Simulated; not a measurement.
# GaH3 (model cell, started as ReO3 type): following an unstable mode, part 2 of 2

Wanted: the energy along a soft mode of GaH3 (model cell, started as ReO3 type) and the structure at the end.

DFT LDA, scalar-relativistic, plane waves, PAW.

So far, highest frequency on the path or at a solved wavevector (cm⁻¹): step 2 (response at finite wavevector) 1836. Also lowest frequency on the path (cm⁻¹): step 2 -121.

The structure was built from a prototype and need not be the compound's stable phase.

## (6) Relaxing from the distorted cell

Starting from the lowest point found, all atoms and the cell are let go, so that strain and other modes of the same symmetry can join in.

Input file input.yaml:

```yaml
crystal:
  lattice:
    - [3.4375096482, 3.4375096482, 0.0]
    - [3.4375096482, 0.0, 3.4375096482]
    - [3.4375096482, 0.0, -3.4375096482]
  atoms:
    - { symbol: Ga, position: [0.0, 0.0, 0.0] }
    - { symbol: Ga, position: [0.0, 0.5, 0.5] }
    - { symbol: H, position: [0.0164562571, 0.75, 0.7335437429] }
    - { symbol: H, position: [-0.0164562571, 0.25, 0.2664562571] }
    - { symbol: H, position: [0.5, 0.7664562571, 0.75] }
    - { symbol: H, position: [0.5, 0.2335437429, 0.25] }
    - { symbol: H, position: [0.0164562571, 0.7335437429, 0.2335437429] }
    - { symbol: H, position: [-0.0164562571, 0.2664562571, 0.7664562571] }
kpoints:
  mp_grid: { grid: [10, 10, 10] }
hamiltonian:
  xc: lda
scf:
  occupations: { method: methfessel_paxton, width: 0.15 }
output:
  forces: true
  stress: true
  eigenvalues: true
relax:
  adjacent_minimum: "off"
  f_tol: 0.002
  max_steps: 120
  cell: { stress_tol: 0.03 }
```

Launch:

```
$ dft run input.yaml --threads 4 --pin off --max-ram 7168MiB --backend cpu --events-out ev --progress --plain --runs-dir out
```

Numbers of over 12 decimals in the logs are rounded to 6 here.

The log of the run:

```text
[...]
Crystal: 8 atoms, lattice volume = 81.238 Å³
Basis set: ecut = 420 eV, 1591 PW (Γ)
Bands: 24, of which v1, the nominal top of the filled ones, is band 16 counted from 1 (15 counted from 0)
Symmetry: 12 space group operations
[...]
k-points: 116 of 1000
[...]
SCF iter   1: F=—  HF=-7505.802845 eV  |F-HF|=—  |Δ(HF+E_count)|=         —  Δρ=1.61e-2  dr2=1.22e-1  ethr=1.77e-3  ⟨swp⟩=5.2  Hψ=11877  notcnv=0  defer=18
[...]
SCF iter   7: F=-7505.761323 eV  HF=-7505.761323 eV  |F-HF|=1.26e-8  |Δ(HF+E_count)|=   1.73e-6  S|Δr|=    0.00e0  Δρ=6.52e-6  dr2=1.89e-8  ethr=3.13e-10  ⟨swp⟩=7.6  Hψ=13521  notcnv=0
SCF 1 converged in 7 iterations: F = -7505.761323 eV  dr2 = 1.89e-8
[...]
relax step   1: F+E_penalty+E_count = -7505.76132308 eV  Δ(F+E_penalty+E_count) = +0.000e0 eV  max|allowed force component| = 7.936e-4 eV/Å  Δτ_max = 0.0000 Å  P = -0.292 GPa  Ω = 81.238 Å³  (7 SCF iters, dr2 threshold 1.00e-7 eV, accepted)
Crystal: 8 atoms, lattice volume = 80.924 Å³
[...]
SCF iter   5: F=-7505.761978 eV  HF=-7505.761978 eV  |F-HF|=3.42e-8  |Δ(HF+E_count)|=   4.98e-7  S|Δr|=    0.00e0  Δρ=9.44e-6  dr2=1.30e-7  ethr=7.87e-10  ⟨swp⟩=3.2  Hψ=9319  notcnv=0
SCF 2 converged in 5 iterations: F = -7505.761978 eV  dr2 = 1.30e-7
relax step   2: F+E_penalty+E_count = -7505.76197805 eV  Δ(F+E_penalty+E_count) = -6.550e-4 eV  max|allowed force component| = 1.859e-3 eV/Å  Δτ_max = 0.0017 Å  P = -0.057 GPa  Ω = 80.924 Å³  energy of the carried Pulay correction = +2.720e-4 eV  (5 SCF iters, dr2 threshold 2.52e-7 eV, accepted)
Crystal: 8 atoms, lattice volume = 80.809 Å³
[...]
SCF iter   6: F=-7505.762160 eV  HF=-7505.762160 eV  |F-HF|=2.62e-9  |Δ(HF+E_count)|=   1.46e-8  S|Δr|=    0.00e0  Δρ=1.74e-6  dr2=3.91e-9  ethr=3.02e-11  ⟨swp⟩=4.1  Hψ=8288  notcnv=0
SCF 3 converged in 6 iterations: F = -7505.762160 eV  dr2 = 3.91e-9
relax step   3: F+E_penalty+E_count = -7505.76216048 eV  Δ(F+E_penalty+E_count) = -1.824e-4 eV  max|allowed force component| = 2.274e-3 eV/Å  Δτ_max = 0.0038 Å  P = +0.016 GPa  Ω = 80.809 Å³  energy of the carried Pulay correction = +3.718e-4 eV  (6 SCF iters, dr2 threshold 9.65e-9 eV, accepted)
[... from here on, the SCF cycles and remarks between the steps are left out ...]
relax step   4: F+E_penalty+E_count = -7505.76335705 eV  Δ(F+E_penalty+E_count) = -1.197e-3 eV  max|allowed force component| = 2.803e-3 eV/Å  Δτ_max = 0.0433 Å  P = -0.006 GPa  Ω = 80.520 Å³  energy of the carried Pulay correction = +6.232e-4 eV  (8 SCF iters, dr2 threshold 3.23e-10 eV, accepted)
relax step   5: F+E_penalty+E_count = -7505.76432131 eV  Δ(F+E_penalty+E_count) = -9.643e-4 eV  max|allowed force component| = 3.975e-3 eV/Å  Δτ_max = 0.0258 Å  P = +0.103 GPa  Ω = 80.132 Å³  energy of the carried Pulay correction = +9.627e-4 eV  (8 SCF iters, dr2 threshold 4.91e-10 eV, accepted)
relax step   6: F+E_penalty+E_count = -7505.77468486 eV  Δ(F+E_penalty+E_count) = -1.036e-2 eV  max|allowed force component| = 2.397e-3 eV/Å  Δτ_max = 0.1948 Å  P = -0.766 GPa  Ω = 77.690 Å³  energy of the carried Pulay correction = +3.134e-3 eV  (7 SCF iters, dr2 threshold 3.01e-8 eV, accepted)
relax step   7: F+E_penalty+E_count = -7505.77357451 eV  Δ(F+E_penalty+E_count) = +1.110e-3 eV  max|allowed force component| = 6.489e-2 eV/Å  Δτ_max = 0.1973 Å  P = -3.140 GPa  Ω = 74.841 Å³  energy of the carried Pulay correction = +5.753e-3 eV  (6 SCF iters, dr2 threshold 8.00e-7 eV, rejected (line search))
relax step   8: F+E_penalty+E_count = -7505.79056321 eV  Δ(F+E_penalty+E_count) = -1.588e-2 eV  max|allowed force component| = 5.577e-4 eV/Å  Δτ_max = 0.0940 Å  P = -1.059 GPa  Ω = 75.489 Å³  energy of the carried Pulay correction = +5.148e-3 eV  (8 SCF iters, accepted)
relax step   9: F+E_penalty+E_count = -7505.80779079 eV  Δ(F+E_penalty+E_count) = -1.723e-2 eV  max|allowed force component| = 1.321e-2 eV/Å  Δτ_max = 0.0969 Å  P = -1.469 GPa  Ω = 73.062 Å³  energy of the carried Pulay correction = +7.436e-3 eV  (7 SCF iters, dr2 threshold 8.00e-7 eV, accepted)
relax step  10: F+E_penalty+E_count = -7505.83163061 eV  Δ(F+E_penalty+E_count) = -2.384e-2 eV  max|allowed force component| = 3.236e-2 eV/Å  Δτ_max = 0.1466 Å  P = -1.455 GPa  Ω = 68.382 Å³  energy of the carried Pulay correction = +1.206e-2 eV  (7 SCF iters, dr2 threshold 8.00e-7 eV, accepted)
relax step  11: F+E_penalty+E_count = -7505.84050256 eV  Δ(F+E_penalty+E_count) = -8.872e-3 eV  max|allowed force component| = 1.511e-2 eV/Å  Δτ_max = 0.0145 Å  P = +0.377 GPa  Ω = 66.244 Å³  energy of the carried Pulay correction = +1.427e-2 eV  (6 SCF iters, dr2 threshold 8.00e-7 eV, accepted)
relax step  12: F+E_penalty+E_count = -7505.84132335 eV  Δ(F+E_penalty+E_count) = -8.208e-4 eV  max|allowed force component| = 2.181e-4 eV/Å  Δτ_max = 0.0139 Å  P = +0.022 GPa  Ω = 66.120 Å³  energy of the carried Pulay correction = +1.440e-2 eV  (5 SCF iters, dr2 threshold 5.20e-7 eV, accepted)
relax step  13: F+E_penalty+E_count = -7505.83315742 eV  Δ(F+E_penalty+E_count) = +8.166e-3 eV  max|allowed force component| = 4.046e-5 eV/Å  Δτ_max = 0.0000 Å  P = -0.084 GPa  Ω = 66.120 Å³  stress off target by 1.01e-1 GPa  SCF on the basis re-selected at this cell (its energy is not comparable with the rows above)  (7 SCF iters)
relax step  14: F+E_penalty+E_count = -7505.83348615 eV  Δ(F+E_penalty+E_count) = -3.287e-4 eV  max|allowed force component| = 2.674e-4 eV/Å  Δτ_max = 0.0052 Å  P = -0.001 GPa  Ω = 65.895 Å³  energy of the carried Pulay correction = +2.518e-4 eV  (6 SCF iters, dr2 threshold 2.56e-8 eV, accepted)
[...]
SCF iter   5: F=-7505.833208 eV  HF=-7505.833208 eV  |F-HF|=1.82e-12  |Δ(HF+E_count)|=  2.36e-11  S|Δr|=    0.00e0  Δρ=1.23e-7  dr2=7.78e-12  ethr=1.00e-12  ⟨swp⟩=3.8  Hψ=11934  notcnv=0
SCF 15 converged in 5 iterations: F = -7505.833208 eV  dr2 = 7.78e-12
relax step  15: F+E_penalty+E_count = -7505.83320832 eV  Δ(F+E_penalty+E_count) = +2.778e-4 eV  max|allowed force component| = 2.643e-4 eV/Å  Δτ_max = 0.0000 Å  P = -0.002 GPa  Ω = 65.895 Å³  stress off target by 3.13e-3 GPa  SCF on the basis re-selected at this cell (its energy is not comparable with the rows above)  (5 SCF iters)
[...]
SCF converged after 5 iterations
[...]
Free energy (F): -7505.833208 eV
[...]
Internal energy: -7505.833106 eV  (E = F + TS)
E sigma→0 (E₀):  -7505.833183 eV
Entropy (-TS):   -0.000102 eV (-0.013 meV/atom)
Fermi energy:    4.222462 eV
[...]
--- Forces (eV/Å), atoms counted from 1 ---
  atom   1  Ga    -0.00000000    -0.00000000    -0.00000000
  atom   2  Ga    -0.00000000    -0.00000000     0.00000000
  atom   3  H     -0.00000000     0.00026427     0.00026427
  atom   4  H      0.00000000    -0.00026427    -0.00026427
  atom   5  H      0.00026427     0.00000000     0.00026427
  atom   6  H     -0.00026427    -0.00000000    -0.00026427
  atom   7  H     -0.00026427     0.00026427     0.00000000
  atom   8  H      0.00026427    -0.00026427    -0.00000000
  max |Σ_I F_I| component: 1.45e-19 eV/Å
--- Stress (GPa, compression-positive) ---
       -0.002317       0.000811      -0.000811
        0.000811      -0.002317      -0.000811
       -0.000811      -0.000811      -0.002317
  P = ⅓ Tr σ = -0.0023 GPa (-0.023 kbar)
--- Band table (eV; the first three rows and the last of 116) ---
  k-point 0: bands = [... 12 lower, 1.2659, 1.2659, 2.6951, 4.3367, 4.3367, 8.2876, 8.2876, 9.6929, ... 4 higher]
  k-point 1: bands = [... 12 lower, 0.7258, 1.2572, 3.2690, 4.0418, 4.1924, 8.0651, 8.4982, 9.5154, ... 4 higher]
  k-point 2: bands = [... 12 lower, 0.7025, 1.2533, 3.3302, 3.7683, 4.1926, 7.5156, 8.7992, 9.4861, ... 4 higher]
  k-point 115: bands = [... 12 lower, 2.2330, 2.2330, 2.2330, 2.2330, 6.6214, 6.6214, 11.8952, 11.8952, ... 4 higher]
--- Relaxed structure (13 steps of the walk, 12 accepted, 2 SCFs on fresh bases) ---
  F+E_penalty+E_count = -7505.83320832 eV   max|allowed force component| = 2.643e-4 eV/Å   (the final SCF, on the basis selected at the relaxed cell)
  cell:  # Å, volume = 65.8949 Å³
    - [3.318622, 3.318622, -0.218316]
    - [3.100306, -2.7755575615628914e-17, 3.100306]
    - [3.318622, 0.218316, -3.318622]
  atoms:
    - { symbol: Ga, position: [3.7848405972151285e-19, 1.7347186070569349e-19, -9.619803184588454e-19] }
    - { symbol: Ga, position: [4.553649124439119e-18, 0.5, 0.500000] }
    - { symbol: H, position: [0.148198, 0.750000, 0.601802] }
    - { symbol: H, position: [-0.148198, 0.250000, 0.398198] }
    - { symbol: H, position: [0.500000, 0.898198, 0.750000] }
    - { symbol: H, position: [0.500000, 0.101802, 0.250000] }
    - { symbol: H, position: [0.148198, 0.601802, 0.101802] }
    - { symbol: H, position: [-0.148198, 0.398198, 0.898198] }
```

The job ended after 47 s (4 threads of Arm Neoverse V2, shared host; peak memory 0.5 GiB; 3 min of CPU time).

Step by step:

| step | energy less that of the first step (eV) | largest force component (eV/Å) | pressure (GPa) | volume (Å³) |
| --- | --- | --- | --- | --- |
| 1 | 0.0000 | 0.0008 | -0.29 | 81.24 |
| 2 | -0.0007 | 0.0019 | -0.06 | 80.92 |
| 3 | -0.0008 | 0.0023 | 0.02 | 80.81 |
| 4 | -0.0020 | 0.0028 | -0.01 | 80.52 |
| 5 | -0.0030 | 0.0040 | 0.10 | 80.13 |
| 6 | -0.0134 | 0.0024 | -0.77 | 77.69 |
| 7 | -0.0123 | 0.0649 | -3.14 | 74.84 |
| 8 | -0.0292 | 0.0006 | -1.06 | 75.49 |
| 9 | -0.0465 | 0.0132 | -1.47 | 73.06 |
| 10 | -0.0703 | 0.0324 | -1.46 | 68.38 |
| 11 | -0.0792 | 0.0151 | 0.38 | 66.24 |
| 12 | -0.0800 | 0.0002 | 0.02 | 66.12 |
| 13* | -0.0718 | 0.0000 | -0.08 | 66.12 |
| 14 | -0.0722 | 0.0003 | 0.00 | 65.89 |
| 15* | -0.0719 | 0.0003 | 0.00 | 65.89 |

Relaxation steps marked * repeat the geometry before them on a plane-wave basis chosen anew for their cell, so energy and pressure can jump there. Relaxation step 7 was tried and not accepted.

The run keeps the 12 symmetry operations that it works with, so distortions that break them were not tested.

| conventional cell, symmetrised | before | after | change |
| --- | --- | --- | --- |
| a (Å) | 4.861 | 4.384 | -9.8 % |
| b (Å) | 4.861 | 4.384 | -9.8 % |
| c (Å) | 11.908 | 11.874 | -0.3 % |
| volume (Å³/atom) | 10.15 | 8.24 | -18.9 % |

The atoms that moved most (Å, as changes of fractional coordinates times the final cell):

| atom | dx | dy | dz | length |
| --- | --- | --- | --- | --- |
| H8 | 0.408 | -0.408 | 0.000 | 0.578 |
| H5 | 0.408 | 0.000 | 0.408 | 0.578 |
| H3 | 0.000 | 0.408 | 0.408 | 0.578 |
| H4 | 0.000 | -0.408 | -0.408 | 0.578 |
| H6 | -0.408 | 0.000 | -0.408 | 0.578 |
| H7 | -0.408 | 0.408 | 0.000 | 0.578 |

This step gave:

- pressure: -0.002317 GPa
- volume per atom: 8.237 Å³

The distorted start has space group R-3c; the relaxation ends in R-3c.

## (7) The new phase in its own primitive cell

The relaxed structure is symmetrised, reduced to its primitive cell and relaxed tightly, as its phonons need.

Input file input.yaml:

```yaml
crystal:
  lattice:
    - [2.1922473578, 1.2656946022, 3.958058783]
    - [-2.1922473578, 1.2656946022, 3.958058783]
    - [0.0, -2.5313892044, 3.958058783]
  atoms:
    - { symbol: Ga, position: [0.0, 0.0, 0.0] }
    - { symbol: Ga, position: [0.5, 0.5, 0.5] }
    - { symbol: H, position: [0.75, 0.3981983522, 0.1018016478] }
    - { symbol: H, position: [0.25, 0.6018016478, 0.8981983522] }
    - { symbol: H, position: [0.8981983522, 0.25, 0.6018016478] }
    - { symbol: H, position: [0.1018016478, 0.75, 0.3981983522] }
    - { symbol: H, position: [0.6018016478, 0.8981983522, 0.25] }
    - { symbol: H, position: [0.3981983522, 0.1018016478, 0.75] }
kpoints:
  mp_grid: { grid: [9, 9, 9] }
hamiltonian:
  xc: lda
scf:
  occupations: { method: methfessel_paxton, width: 0.15 }
output:
  forces: true
  stress: true
  eigenvalues: true
relax:
  adjacent_minimum: "off"
  f_tol: 0.001
  max_steps: 60
  cell: { stress_tol: 0.01 }
```

The log of the run:

```text
[...]
Crystal: 8 atoms, lattice volume = 65.895 Å³
Basis set: ecut = 420 eV, 1297 PW (Γ)
Bands: 24, of which v1, the nominal top of the filled ones, is band 16 counted from 1 (15 counted from 0)
Symmetry: 12 space group operations
[...]
k-points: 85 of 729
[...]
- [0, -2.531107, 3.959165]
  atoms:
    - { symbol: Ga, position: [0, 0, 0] }
    - { symbol: Ga, position: [0.5, 0.5, 0.5] }
    - { symbol: H, position: [0.75, 0.398211, 0.101789] }
    - { symbol: H, position: [0.250000, 0.601789, 0.898211] }
    - { symbol: H, position: [0.898211, 0.250000, 0.601789] }
    - { symbol: H, position: [0.101789, 0.75, 0.398211] }
    - { symbol: H, position: [0.601789, 0.898211, 0.250000] }
    - { symbol: H, position: [0.398211, 0.101789, 0.75] }
[key lines of the parts left out:]
SCF converged after 5 iterations
Free energy (F): -7505.833663 eV
Fermi energy:    4.216531 eV
P = ⅓ Tr σ = 0.0017 GPa (0.017 kbar)
```

Run time: 5.2 s. Hardware: 4 threads; peak memory 0.42 GiB; 19 s of CPU time.

Little changed from the start: no atom moved by 0.005 Å and no cell edge by 0.1 %.

This step gave:

```
pressure : 0.001720 GPa
```

The largest force component left is 0.23 meV/Å and the pressure is 0.002 GPa, within the tolerances set. The cell now holds 8.24 Å³/atom.

## (8) Modes of the new phase, k-mesh 9×9×9

A relaxed structure may still be a saddle point, so its zone-centre modes are computed. No field response is asked, since the mesh shows no gap.

Input file input.yaml:

```yaml
crystal:
  lattice:
    - [2.1920027886, 1.2655534001, 3.9591646606]
    - [-2.1920027886, 1.2655534001, 3.9591646606]
    - [0.0, -2.5311068002, 3.9591646606]
  atoms:
    - { symbol: Ga, position: [0.0, 0.0, 0.0] }
    - { symbol: Ga, position: [0.5, 0.5, 0.5] }
    - { symbol: H, position: [0.75, 0.3982110693, 0.1017889307] }
    - { symbol: H, position: [0.25, 0.6017889307, 0.8982110693] }
    - { symbol: H, position: [0.8982110693, 0.25, 0.6017889307] }
    - { symbol: H, position: [0.1017889307, 0.75, 0.3982110693] }
    - { symbol: H, position: [0.6017889307, 0.8982110693, 0.25] }
    - { symbol: H, position: [0.3982110693, 0.1017889307, 0.75] }
kpoints:
  mp_grid: { grid: [9, 9, 9] }
hamiltonian:
  xc: lda
scf:
  occupations: { method: methfessel_paxton, width: 0.15 }
output:
  eigenvalues: true
phonons:
  method: dfpt
```

The log of the run:

```text
[...]
Crystal: 8 atoms, lattice volume = 65.899 Å³
Basis set: ecut = 420 eV, 1297 PW (Γ), exchange–correlation on 64×64×64 points (8 copies of the dense FFT grid, shifted against one another)
Bands: 24, of which v1, the nominal top of the filled ones, is band 16 counted from 1 (15 counted from 0)
Symmetry: 12 space group operations
k-points: 365 of 729 (irreducible under 1 space group operation, time reversal used)
[...]
SCF iter   1: F=—  HF=-7505.859754 eV  |F-HF|=—  |Δ(HF+E_count)|=         —  Δρ=1.41e-2  dr2=7.38e-2  ethr=1.77e-3  ⟨swp⟩=5.0  Hψ=36691  notcnv=0  defer=35
[...]
SCF iter  10: F=-7505.833664 eV  HF=-7505.833664 eV  |F-HF|=9.09e-13  |Δ(HF+E_count)|=  1.82e-12  S|Δr|=    0.00e0  Δρ=5.56e-8  dr2=1.67e-12  ethr=1.00e-12  ⟨swp⟩=9.3  Hψ=43458  notcnv=0
SCF 1 converged in 10 iterations: F = -7505.833664 eV  dr2 = 1.67e-12
[...]
DFPT response loops at Γ: preconditioner auto → Kerker (q_TF=auto, 2.419 Å⁻¹) (partly filled bands, converged f_vac=0.000); β = 1.00, the filter's whole step (`scf.mixing.beta` (0.50) is not read by the response loops under this deck's `scf.mixing.preconditioner`; to damp them name `kerker` or `kerker_dos`, under which they read `scf.mixing.beta`, and type it under 1.00, their step now; both keys bind the ground state too); Broyden in place of MSR1
SCF converged after 10 iterations
[...]
Free energy (F): -7505.833664 eV
[...]
Internal energy: -7505.833169 eV  (E = F + TS)
E sigma→0 (E₀):  -7505.833540 eV
Entropy (-TS):   -0.000495 eV (-0.062 meV/atom)
Fermi energy:    4.216531 eV
[...]
--- Band table (eV; the first three rows and the last of 365) ---
  k-point 0: bands = [... 12 lower, 1.2671, 1.2671, 2.6938, 4.3368, 4.3368, 8.2874, 8.2874, 9.6912, ... 4 higher]
  k-point 1: bands = [... 12 lower, 0.6803, 1.2569, 3.3561, 3.9869, 4.1583, 8.0162, 8.5337, 9.4853, ... 4 higher]
  k-point 2: bands = [... 12 lower, 0.7450, 1.2586, 3.1870, 3.6427, 4.3575, 7.3723, 8.8649, 9.5618, ... 4 higher]
  k-point 364: bands = [... 12 lower, 0.5275, 1.2294, 2.0999, 2.9127, 5.9920, 6.3915, 10.2670, 11.5254, ... 4 higher]
--- Phonons (Γ-DFPT): 4 representative perturbations + reference, on 365 of 729 k-points (Σ response iterations 17) ---
  k mesh reduced under 1 symmetry operation, with k and −k counted as one. Each operation leaves every solved perturbation unchanged. A smaller set is not used because it would not reduce the number of displacements times k-points to solve
  ASR residual: 1.196e-5 → 0.000e0 eV/Å²; symmetrization residual: 5.114e-6 eV/Å²
  ASR residual per site (eV/Å²): 1.16e-5 1.16e-5 1.13e-5 1.13e-5 1.13e-5 1.13e-5 1.20e-5 1.20e-5
  Γ frequencies (cm⁻¹): 0.00 0.00 0.00 121.95 121.95 193.94 351.67 361.28 361.28 514.67 514.67 761.00 761.87 766.90 766.90 871.43 871.43 899.35 978.21 978.21 1477.15 1526.15 1526.15 1743.37
  non-analytic LO–TO correction: not included (Born effective charges unavailable; polar crystals: no LO–TO splitting at Γ)
```

Run time: 67 s. Hardware: 4 threads; peak memory 1.8 GiB; 4.3 min of CPU time.

Numbers from this step:

* sum-rule residual before enforcement: 1.20e-5 eV/Å²
* point group: -3m
* highest optical mode at the zone centre (no LO-TO term): 1743 cm⁻¹
* lowest optical zone-centre mode: 122.0 cm⁻¹

Patterns of degenerate modes are one choice out of their space. Modes at Γ, with each element's share of the kinetic energy:

| mode | frequency (cm⁻¹) | symmetry | Ga % | H % |
| --- | --- | --- | --- | --- |
| 1 | 0.0 | acoustic | 96 | 4 |
| 2 | 0.0 | acoustic | 96 | 4 |
| 3 | 0.0 | acoustic | 96 | 4 |
| 4 | 122.0 | Eu | 94 | 6 |
| 5 | 122.0 | Eu | 94 | 6 |
| 6 | 193.9 | A1u | 97 | 3 |
| 7 | 351.7 | A2u | 4 | 96 |
| 8 | 361.3 | Eg | 0 | 100 |
| 9 | 361.3 | Eg | 0 | 100 |
| 10 | 514.7 | Eu | 4 | 96 |
| 11 | 514.7 | Eu | 4 | 96 |
| 12 | 761.0 | A2g | 0 | 100 |
| 13 | 761.9 | A1g | 0 | 100 |
| 14 | 766.9 | Eu | 6 | 94 |
| 15 | 766.9 | Eu | 6 | 94 |
| 16 | 871.4 | Eg | 0 | 100 |
| 17 | 871.4 | Eg | 0 | 100 |
| 18 | 899.4 | A1u | 3 | 97 |
| 19 | 978.2 | Eg | 0 | 100 |
| 20 | 978.2 | Eg | 0 | 100 |
| 21 | 1477.2 | A2u | 0 | 100 |
| 22 | 1526.2 | Eu | 0 | 100 |
| 23 | 1526.2 | Eu | 0 | 100 |
| 24 | 1743.4 | A2g | 0 | 100 |

Displacements in mode 5 (122.0 cm⁻¹), the largest set to 1:
```
Ga1  0.73 -0.03  0.00
Ga2 -0.72  0.10  0.00
H3   0.26 -0.95 -0.15
H4   0.26 -0.95 -0.15
H5  -0.36 -1.00 -0.11
H6  -0.36 -1.00 -0.11
H7  -0.10 -0.44  0.25
H8  -0.10 -0.44  0.25
```

Displacements in mode 11 (514.7 cm⁻¹), the largest set to 1:
```
Ga1  0.00 -0.05  0.00
Ga2 -0.05  0.00  0.00
H3   1.00  0.65  0.99
H4   1.00  0.65  0.99
H5   0.43  0.04 -0.29
H6   0.43  0.04 -0.29
H7   0.19  0.84 -0.70
H8   0.19  0.84 -0.70
```

Before it was imposed, the acoustic sum rule was missed by 1.2e-5 eV/Å². Small misses are needed for a sound result but don't prove that mesh and cutoff are converged. The lowest optical mode is real, 122 cm⁻¹.

## (9) Outcome

* unstable mode of the parent: q = (-0.5, -0.5, -0.5), 69i cm⁻¹
* depth at the lowest point sampled: 0.056 meV/atom
* largest atomic shift at that point: 0.08 Å
* space group reached (within 0.01 Å): R-3c
* energy gained over the parent (first relaxation, on the mesh of the frozen mode): 9.04 meV/atom
* volume per atom, phase reached: 8.24 Å³
* lowest optical zone-centre mode, phase reached: 122 cm⁻¹
* highest optical mode at the zone centre (no LO-TO term), phase reached: 1743 cm⁻¹

Along this mode the structure falls into R-3c, 9.04 meV/atom below the parent. At the parent's cell the well is 0.056 meV/atom deep on the steps tried, with its lowest point at a shift of 0.08 Å. Relaxing atoms and cell changes the gain by +8.99 meV/atom against the lowest step (energies at zero smearing). Most of the total comes from this relaxation. The new phase has no imaginary mode at the zone centre of its cell; other wavevectors were not checked. How so shallow a well moves with the k mesh was not tested. Of the 4 patterns followed to their end from this parent, this one ends 1.66 meV/atom above the lowest, Imma. Each path keeps the symmetry of its pattern, so a lower phase may lie along a pattern not tried. The q mesh stands for a supercell only 6.9 Å across, so branches between the solved wavevectors are rough. With no gap, or one that is small against the smearing, the frequencies hang on the k mesh and the smearing, most of all near Kohn anomalies. The starting cell was built on a prototype and not taken from a measurement, so the phase need not exist.

[Logs are printed without paths, hosts, clocks, repeated set-up lines and the standing remarks that a program may print on its own settings, such as how far it seeks lower states.]

[Hosts, paths, dates, database ids (printed as entryN), source tags and the programs' standing remarks are cut or masked in the printed files.]
